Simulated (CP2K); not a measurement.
Two runs for the S L₂,₃ edge of thioanisole. Run A: CP2K XAS_TDP, all-electron GAPW, PBEh(45%), aug-cc-pVDZ, TDA, ZORA, spin–orbit coupling. Run B differs in one setting.

First lines with a strength over 0.0003. A:

```csv
atom,energy (eV),states,"strength, one atom"
S2 (bonded to 2 C),163.95,1,0.0018
,164.20,1,0.0015
,164.96,2,0.0006
,165.04,1,0.0006
,165.07,2,0.0007
```

B:

```csv
atom,energy (eV),states,"strength, one atom"
S2 (bonded to 2 C),166.69,2,0.0019
,166.97,1,0.0017
,167.75,1,0.0012
,167.86,2,0.0003
,167.92,1,0.0013
```

**Question.** Which was it: GW2X switched on, the basis, the functional?

The functional (functional from PBEh(45%) to PBEh(60%); the lines alone don't name the new value). A functional moves all lines by electronvolts and changes their spacings and strengths. The lowest line over the strength cut lies at 166.69 eV, against 163.95 eV (PBEh(45%), aug-cc-pVDZ).

Measured cost of the runs behind these results (CP2K, core-level spectrum, C7H8S, 16 atoms, basis aug-cc-pVDZ), all on 2 threads of Arm Neoverse V1, shared host:

| level | wall time |
| --- | --- |
| PBEh(45%), all-electron | 3.6 min |
| PBEh(60%), all-electron | 3.9 min |

[Banner, clock and machine lines of the logs are left out without a mark of their own.]

[Logs are printed without paths, hosts, clocks, repeated set-up lines and the standing remarks that a program may print on its own settings, such as how far it seeks lower states.]

[Hosts, paths, dates, database ids (printed as entryN), source tags and the programs' standing remarks are cut or masked in the printed files.]
